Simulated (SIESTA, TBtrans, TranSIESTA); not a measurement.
**Green-function transport: Mo chain with an N atom bridging one bond (relaxed at zero bias, lead layers held)**

Aim: the current through Mo chain with an N atom bridging one bond (relaxed at zero bias, lead layers held) as the bias grows, with the potential solved under bias. The current runs along the third cell vector; the first and last atoms are layers of the leads.

Method: LDA, numerical atomic orbitals (DZP), PseudoDojo norm-conserving files converted to PSML; Green functions with half-infinite leads, in the first sound run; inputs show where later runs differ, in SIESTA 5.4.2, TranSIESTA 5.4.2 and TBtrans 5.4.2.

## (1) The starting structure

The cell holds 13 atoms: 12 Mo and 1 N. Cell: a = 9.000 Å, b = 9.000 Å, c = 27.200 Å, α = 90.0°, β = 90.0°, γ = 90.0°. Regions: left electrode layer, 4 atoms (4 Mo); scattering region, 5 atoms (4 Mo and 1 N); right electrode layer, 4 atoms (4 Mo). Vacuum lies along a and b. The structure's axis is c.

## (2) Relaxing the channel

Contact distances set the coupling to the leads, so they are relaxed before any transport step; the lead layers are held so that they stay copies of the electrode cell.

File RELAX.fdf:

```
SystemLabel RELAX
NumberOfAtoms 13
NumberOfSpecies 2
%block ChemicalSpeciesLabel
  1 42 Mo
  2 7 N
%endblock ChemicalSpeciesLabel
LatticeConstant 1.0 Ang
%block LatticeVectors
  9.000000 0.000000 0.000000
  0.000000 9.000000 0.000000
  0.000000 0.000000 27.200000
%endblock LatticeVectors
AtomicCoordinatesFormat Ang
%block AtomicCoordinatesAndAtomicSpecies
  4.500000 4.500000 1.125000 1
  4.500000 4.500000 3.375000 1
  4.500000 4.500000 5.625000 1
  4.500000 4.500000 7.875000 1
  4.500000 4.500000 10.125000 1
  4.500000 4.500000 12.375000 1
  5.687067 4.500000 13.600000 2
  4.500000 4.500000 14.825000 1
  4.500000 4.500000 17.075000 1
  4.500000 4.500000 19.325000 1
  4.500000 4.500000 21.575000 1
  4.500000 4.500000 23.825000 1
  4.500000 4.500000 26.075000 1
%endblock AtomicCoordinatesAndAtomicSpecies
XC.Functional LDA
XC.Authors PW92
PAO.BasisSize DZP
PAO.EnergyShift 0.01 Ry
PAO.SplitNorm 0.15
Mesh.Cutoff 300 Ry
ElectronicTemperature 800 K
Spin non-polarized
MaxSCFIterations 100
SCF.MustConverge false
SCF.DM.Tolerance 0.0002
SCF.H.Tolerance 0.002 eV
SCF.Mixer.Method Pulay
SCF.Mixer.Weight 0.1
SCF.Mixer.History 10
WriteMullikenPop 1
%block kgrid.MonkhorstPack
  1 0 0 0.0
  0 1 0 0.0
  0 0 4 0.0
%endblock kgrid.MonkhorstPack
MD.TypeOfRun Broyden
MD.Steps 40
MD.MaxForceTol 0.05 eV/Ang
MD.MaxDispl 0.15 Ang
Geometry.Must.Converge false
WriteForces true
WriteMDXmol true
%block Geometry.Constraints
  atom [1 -- 4]
  atom [10 -- 13]
%endblock Geometry.Constraints
```

Started as:

```
$ OMP_NUM_THREADS=1 mpirun -n 4 siesta RELAX.fdf > relax.out
```

What it wrote:

```text
[set-up: chosen lines alone; mixer, timer, moment and ruler lines and repeats of a warning are left out throughout]
                           *  WELCOME TO SIESTA  *
reinit: Reading from file RELAX.fdf
reinit: System Label: RELAX
Semicore shell(s) with  8 electrons included in the valence for Mo
%block PAO.Basis                 # Define Basis set
# WARNING: This information might be incomplete!
Mo                    5                    # Species label, number of l-shells
 n=4   0   1                         # n, l, Nzeta
   2.931
   1.000
 n=5   0   2                         # n, l, Nzeta
   7.672      5.749
   1.000      1.000
 n=4   1   1                         # n, l, Nzeta
   3.353
   1.000
 n=5   1   1                         # n, l, Nzeta
   7.672
   1.000
 n=4   2   2                         # n, l, Nzeta
   5.681      3.893
   1.000      1.000
N                     2                    # Species label, number of l-shells
 n=2   0   2                         # n, l, Nzeta
   3.968      2.641
   1.000      1.000
 n=2   1   2 P   1                   # n, l, Nzeta, Polarization, NzetaPol
   4.762      3.163
   1.000      1.000
%endblock PAO.Basis
siesta: System type = chain
initatomlists: Number of atoms, orbitals, and projectors:     13   241   224
redata: Spin configuration                          = none
redata: Mesh Cutoff                                 =   300.0000 Ry
redata: Max. number of SCF Iter                     =      100
Total number of electrons:   173.000000
siesta: k-grid: Number of k-points = 3
  [ 1 -- 4 ]
  [ 10 -- 13 ]
                        Begin Broyden opt. move =      0
Attempting to read DM from file... Failed...
InitMesh: MESH = 96 x 96 x 288 = 2654208
InitMesh: Mesh cutoff (required, used) =   300.000   309.848 Ry
[...]
iscf     Eharris(eV)        E_KS(eV)     FreeEng(eV)     dDmax    Ef(eV) dHmax(eV)
   scf:    1   -23056.081276   -23149.669773   -23150.097589  0.917969 -2.278293 18.032269
   scf:    2   -23137.401205   -23153.906394   -23154.315495  0.246657 -2.791418 20.855981
   scf:    3   -23072.152198   -23147.081292   -23147.487205  0.347329 -2.936003 21.940718
   scf:    4   -23156.916791   -23174.345246   -23174.753692  0.340189 -3.774253  6.495124
   scf:    5   -23176.951066   -23178.254693   -23178.657513  0.123723 -3.909191  8.408043
   scf:    6   -23179.226728   -23179.704837   -23180.105579  0.107758 -3.985943  2.892576
   scf:    7   -23179.502471   -23180.126724   -23180.528144  0.084549 -4.109761  3.350015
   scf:    8   -23180.533350   -23180.424157   -23180.826362  0.037398 -4.119977  0.579759
   scf:    9   -23180.378682   -23180.440456   -23180.846215  0.021511 -4.118962  0.596928
   scf:   10   -23180.314389   -23180.436568   -23180.846899  0.025986 -4.097131  1.458774
   scf:   11   -23180.462471   -23180.455184   -23180.865512  0.007964 -4.084922  1.046950
   scf:   12   -23180.490083   -23180.488777   -23180.898950  0.014102 -4.087083  0.079331
[... 326 or more further cycles, with the geometry moves between them ...]
   scf:   12   -23181.661633   -23181.661643   -23182.027674  0.000076 -3.991481  0.001499
SCF Convergence by DM+H criterion
max |DM_out - DM_in|         :     0.0000763117
max |H_out - H_in|      (eV) :     0.0014994126
SCF cycle converged after 12 iterations
[...]
siesta: E_KS(eV) =           -23181.6616
[...]
Max    0.054197    constrained
[...]
Begin Broyden opt. move =     37
[...]
InitMesh: MESH = 96 x 96 x 288 = 2654208
InitMesh: Mesh cutoff (required, used) =   300.000   309.848 Ry
[...]
iscf     Eharris(eV)        E_KS(eV)     FreeEng(eV)     dDmax    Ef(eV) dHmax(eV)
   scf:    1   -23181.645778   -23181.662564   -23182.025300  0.012022 -3.992085  0.151965
   scf:    2   -23164.962451   -23176.119410   -23176.514116  0.144690 -3.988792  8.167681
   scf:    3   -23181.848466   -23181.664399   -23182.027127  0.143401 -3.992321  0.082555
   scf:    4   -23181.664296   -23181.664587   -23182.027565  0.002484 -3.992120  0.020851
   scf:    5   -23181.664430   -23181.664536   -23182.027603  0.000598 -3.992018  0.015561
   scf:    6   -23181.664788   -23181.664670   -23182.027633  0.000443 -3.991951  0.009266
   scf:    7   -23181.664673   -23181.664682   -23182.027640  0.000333 -3.991870  0.012087
   scf:    8   -23181.664712   -23181.664705   -23182.027653  0.000309 -3.991807  0.005874
   scf:    9   -23181.664761   -23181.664736   -23182.027661  0.000278 -3.991744  0.003822
   scf:   10   -23181.664717   -23181.664728   -23182.027665  0.000141 -3.991712  0.002615
   scf:   11   -23181.664696   -23181.664712   -23182.027666  0.000068 -3.991704  0.001205
SCF Convergence by DM+H criterion
max |DM_out - DM_in|         :     0.0000676487
max |H_out - H_in|      (eV) :     0.0012049028
SCF cycle converged after 11 iterations
[...]
siesta: E_KS(eV) =           -23181.6647
[...]
Max    0.041631    constrained
[...]
outcoor: Relaxed atomic coordinates (Ang):
[...]
siesta: Final energy (eV):
siesta:  Band Struct. =   -4827.290453
siesta:       Kinetic =    7571.422227
siesta:       Hartree =   18599.677762
siesta:         Edftu =       0.000000
siesta:       Eso     =       0.000000
siesta:    Ext. field =       0.000000
siesta:         Exch. =   -3062.684895
siesta:         Corr. =    -340.426765
siesta:     Bulk bias =       0.000000
siesta:   Exch.-corr. =   -3403.111660
siesta:  Ion-electron =  -46058.038226
siesta:       Ion-ion =     108.385184
siesta:       Ekinion =       0.000000
siesta: D3 dispersion =       0.000000
siesta:         Total =  -23181.664712
siesta:         Fermi =      -3.991704
siesta: Atomic forces (eV/Ang):
siesta:      1    0.029021   -0.000000   -0.234606
siesta:      2   -0.086273    0.000001    1.207332
siesta:      3    0.071086   -0.000001   -3.678967
siesta:      4    0.010106   -0.000000    1.613048
siesta:      5    0.005261    0.000002    0.041631
siesta:      6   -0.015979   -0.000002   -0.028797
siesta:      7   -0.027186    0.000000   -0.000847
siesta:      8   -0.013095    0.000001    0.022926
siesta:      9    0.005711   -0.000000   -0.037152
siesta:     10    0.007649   -0.000000   -1.601023
siesta:     11    0.072561   -0.000000    3.657777
siesta:     12   -0.087261    0.000000   -1.197009
siesta:     13    0.029952    0.000000    0.231667
siesta: ----------------------------------------
siesta:    Tot    0.001553    0.000001   -0.004018
[...]
WARNING: BASIS_ENTHALPY and BASIS_HARRIS_ENTHALPY files are deprecated. They will be removed in future releases.
[...]
Mulliken Atomic Populations:
Atom #   charge [q] valence [e]  Species
     1    -0.009131   14.009131  Mo
     2     0.017600   13.982400  Mo
     3    -0.001697   14.001697  Mo
     4    -0.050319   14.050319  Mo
     5     0.057313   13.942687  Mo
     6     0.154649   13.845351  Mo
     7    -0.336529    5.336529  N
     8     0.154392   13.845608  Mo
     9     0.056783   13.943217  Mo
    10    -0.049885   14.049885  Mo
    11    -0.001613   14.001613  Mo
    12     0.017400   13.982600  Mo
    13    -0.008964   14.008964  Mo
--------------------
 Total    -0.000000
[...]
Job completed
Job completed
```

It took 7.1 min on 4 MPI ranks of Arm Neoverse V1, shared host; peak memory 1.1 GiB.

Relaxation path (22 of 30):

```tsv
step	energy less that of the first step (eV)
1	0.0000
2	-0.8020
5	-0.4161
6	0.9371
8	5.8972
10	0.1092
11	-0.7121
13	-0.7178
15	-1.1071
16	-1.1173
18	-1.0267
20	-0.9529
22	-1.1037
23	-1.1272
25	-1.0523
27	-1.1502
28	-1.1615
30	-1.1635
32	-1.1715
33	-1.1688
36	-1.1661
37	-1.1713
```

The atoms that moved most (Å):

```tsv
atom	dx	dy	dz	length
N7	0.383	0.000	0.000	0.383
Mo5	-0.245	0.000	-0.229	0.335
Mo9	-0.245	0.000	0.228	0.334
Mo6	-0.001	0.000	0.166	0.166
Mo8	-0.001	0.000	-0.162	0.162
```

Final coordinates:

```xyz
13
Lattice="9.0000 0.0000 0.0000 0.0000 9.0000 0.0000 0.0000 0.0000 27.2000" Properties=species:S:1:pos:R:3
Mo    4.5000    4.5000    1.1250
Mo    4.5000    4.5000    3.3750
Mo    4.5000    4.5000    5.6250
Mo    4.5000    4.5000    7.8750
Mo    4.2550    4.5000    9.8962
Mo    4.4990    4.5000   12.5407
N     6.0697    4.5000   13.6002
Mo    4.4991    4.5000   14.6629
Mo    4.2554    4.5000   17.3031
Mo    4.5000    4.5000   19.3250
Mo    4.5000    4.5000   21.5750
Mo    4.5000    4.5000   23.8250
Mo    4.5000    4.5000   26.0750
```

Numbers from this step:

| Item | Value |
| --- | --- |
| free energy | -23182.0277 eV |
| Fermi energy | -3.992 eV |
| orbitals | 241 |
| largest force component on a free atom | 0.04163 eV/Å |
| geometry steps | 38 |

The path lists 30 of the run's 38 geometries, picked evenly, with step numbers rebuilt afterwards that can be off by one. From the first geometry to the last the energy changes by -1.17 eV.

## (3) Bulk run of the lead

This step: LDA, numerical atomic orbitals (DZP), PseudoDojo norm-conserving files converted to PSML; periodic bulk run (SIESTA 5.4.2).

System of this step: principal layer of the lead. The cell holds 4 atoms: 4 Mo. Its edges and angles: a = 9.000 Å, b = 9.000 Å, c = 9.000 Å, α = 90.0°, β = 90.0°, γ = 90.0°. Vacuum lies along a and b. The structure's axis is c.

First the electrode alone: a periodic run of one principal layer, saved for the self-energies. Its Fermi level is the reference for all that follows.

File ELEC.fdf:

```
SystemLabel ELEC
NumberOfAtoms 4
NumberOfSpecies 2
%block ChemicalSpeciesLabel
  1 42 Mo
  2 7 N
%endblock ChemicalSpeciesLabel
LatticeConstant 1.0 Ang
%block LatticeVectors
  9.000000 0.000000 0.000000
  0.000000 9.000000 0.000000
  0.000000 0.000000 9.000000
%endblock LatticeVectors
AtomicCoordinatesFormat Ang
%block AtomicCoordinatesAndAtomicSpecies
  4.500000 4.500000 1.125000 1
  4.500000 4.500000 3.375000 1
  4.500000 4.500000 5.625000 1
  4.500000 4.500000 7.875000 1
%endblock AtomicCoordinatesAndAtomicSpecies
XC.Functional LDA
XC.Authors PW92
PAO.BasisSize DZP
PAO.EnergyShift 0.01 Ry
PAO.SplitNorm 0.15
Mesh.Cutoff 300 Ry
ElectronicTemperature 300 K
Spin non-polarized
MaxSCFIterations 200
SCF.MustConverge true
SCF.DM.Tolerance 0.0001
SCF.H.Tolerance 0.001 eV
SCF.Mixer.Method Pulay
SCF.Mixer.Weight 0.1
SCF.Mixer.History 10
WriteMullikenPop 1
%block kgrid.MonkhorstPack
  1 0 0 0.0
  0 1 0 0.0
  0 0 34 0.0
%endblock kgrid.MonkhorstPack
Diag.ParallelOverK true
TS.HS.Save true
TS.DE.Save true
```

Started as:

```
$ OMP_NUM_THREADS=1 mpirun -n 4 siesta ELEC.fdf > main.lead.out
```

What it wrote:

```text
[set-up: chosen lines alone; mixer, timer, moment and ruler lines and repeats of a warning are left out throughout]
                           *  WELCOME TO SIESTA  *
reinit: Reading from file ELEC.fdf
reinit: System Label: ELEC
Semicore shell(s) with  8 electrons included in the valence for Mo
%block PAO.Basis                 # Define Basis set
# WARNING: This information might be incomplete!
Mo                    5                    # Species label, number of l-shells
 n=4   0   1                         # n, l, Nzeta
   2.931
   1.000
 n=5   0   2                         # n, l, Nzeta
   7.672      5.749
   1.000      1.000
 n=4   1   1                         # n, l, Nzeta
   3.353
   1.000
 n=5   1   1                         # n, l, Nzeta
   7.672
   1.000
 n=4   2   2                         # n, l, Nzeta
   5.681      3.893
   1.000      1.000
N                     2                    # Species label, number of l-shells
 n=2   0   2                         # n, l, Nzeta
   3.968      2.641
   1.000      1.000
 n=2   1   2 P   1                   # n, l, Nzeta, Polarization, NzetaPol
   4.762      3.163
   1.000      1.000
%endblock PAO.Basis
siesta: System type = chain
initatomlists: Number of atoms, orbitals, and projectors:      4    76    72
redata: Spin configuration                          = none
redata: Mesh Cutoff                                 =   300.0000 Ry
redata: Max. number of SCF Iter                     =      200
Total number of electrons:    56.000000
siesta: k-grid: Number of k-points = 18
Attempting to read DM from file... Failed...
InitMesh: MESH = 96 x 96 x 96 = 884736
InitMesh: Mesh cutoff (required, used) =   300.000   314.456 Ry
[...]
iscf     Eharris(eV)        E_KS(eV)     FreeEng(eV)     dDmax    Ef(eV) dHmax(eV)
   scf:    1    -7607.559536    -7627.045358    -7627.066097  0.835880 -2.257506  9.335728
   scf:    2    -7632.264246    -7629.788491    -7629.806200  0.165166 -2.745061  6.812620
   scf:    3    -7634.460000    -7632.926835    -7632.945227  0.363935 -4.052115  0.526046
   scf:    4    -7632.885376    -7632.948634    -7632.968886  0.062180 -4.288382  0.888115
   scf:    5    -7632.995490    -7632.973342    -7632.993597  0.014133 -4.222783  0.626227
   scf:    6    -7633.012133    -7632.996625    -7633.016589  0.029763 -4.076198  0.172489
   scf:    7    -7632.999380    -7632.998710    -7633.018576  0.012227 -4.024862  0.015088
   scf:    8    -7632.998718    -7632.998714    -7633.018576  0.000132 -4.024383  0.016267
   scf:    9    -7632.998708    -7632.998715    -7633.018593  0.000759 -4.028865  0.000992
   scf:   10    -7632.998711    -7632.998713    -7633.018593  0.000095 -4.029449  0.001071
   scf:   11    -7632.998715    -7632.998714    -7633.018593  0.000051 -4.029187  0.000321
SCF Convergence by DM+H criterion
max |DM_out - DM_in|         :     0.0000513218
max |H_out - H_in|      (eV) :     0.0003207459
SCF cycle converged after 11 iterations
[...]
siesta: E_KS(eV) =            -7632.9987
[...]
Max    0.000000    constrained
[...]
siesta: Final energy (eV):
siesta:  Band Struct. =   -1582.454796
siesta:       Kinetic =    2459.221434
siesta:       Hartree =    6010.073278
siesta:         Edftu =       0.000000
siesta:       Eso     =       0.000000
siesta:    Ext. field =       0.000000
siesta:         Exch. =    -995.808901
siesta:         Corr. =    -110.424420
siesta:     Bulk bias =       0.000000
siesta:   Exch.-corr. =   -1106.233321
siesta:  Ion-electron =  -14913.378624
siesta:       Ion-ion =     -82.681481
siesta:       Ekinion =       0.000000
siesta: D3 dispersion =       0.000000
siesta:         Total =   -7632.998714
siesta:         Fermi =      -4.029187
[...]
WARNING: BASIS_ENTHALPY and BASIS_HARRIS_ENTHALPY files are deprecated. They will be removed in future releases.
[...]
Mulliken Atomic Populations:
Atom #   charge [q] valence [e]  Species
     1     0.000000   14.000000  Mo
     2    -0.000000   14.000000  Mo
     3     0.000000   14.000000  Mo
     4    -0.000000   14.000000  Mo
--------------------
 Total    -0.000000
[...]
Job completed
Job completed
```

Elapsed: 3.4 s, on 4 MPI ranks; peak memory 0.78 GiB.

Numbers from this step:

| Item | Value |
| --- | --- |
| free energy | -7633.0186 eV |
| Fermi energy | -4.029 eV |
| orbitals | 76 |
| largest coupling past the next principal layer | 0 eV |

SIESTA lists orbital radii in bohr. The longest on the lead's atoms, 7.67 bohr, is 4.06 Å, so two such orbitals overlap up to 8.12 Å; the nearest atoms of layers two apart are 11.25 Å apart. The projectors of the pseudopotentials let the Hamiltonian reach a little farther than the overlap.

A principal layer may touch only the next one. The stored Hamiltonian has no element past the next layer.

(Part 1 of 5 ends here.)

[Logs are printed without paths, hosts, clocks, repeated set-up lines and the standing remarks that a program may print on its own settings, such as how far it seeks lower states.]

[Hosts, paths, dates, database ids (printed as entryN), source tags and the programs' standing remarks are cut or masked in the printed files.]

[The hand estimate by Mott's formula is printed only where it lies within 25 % of the full integral.]
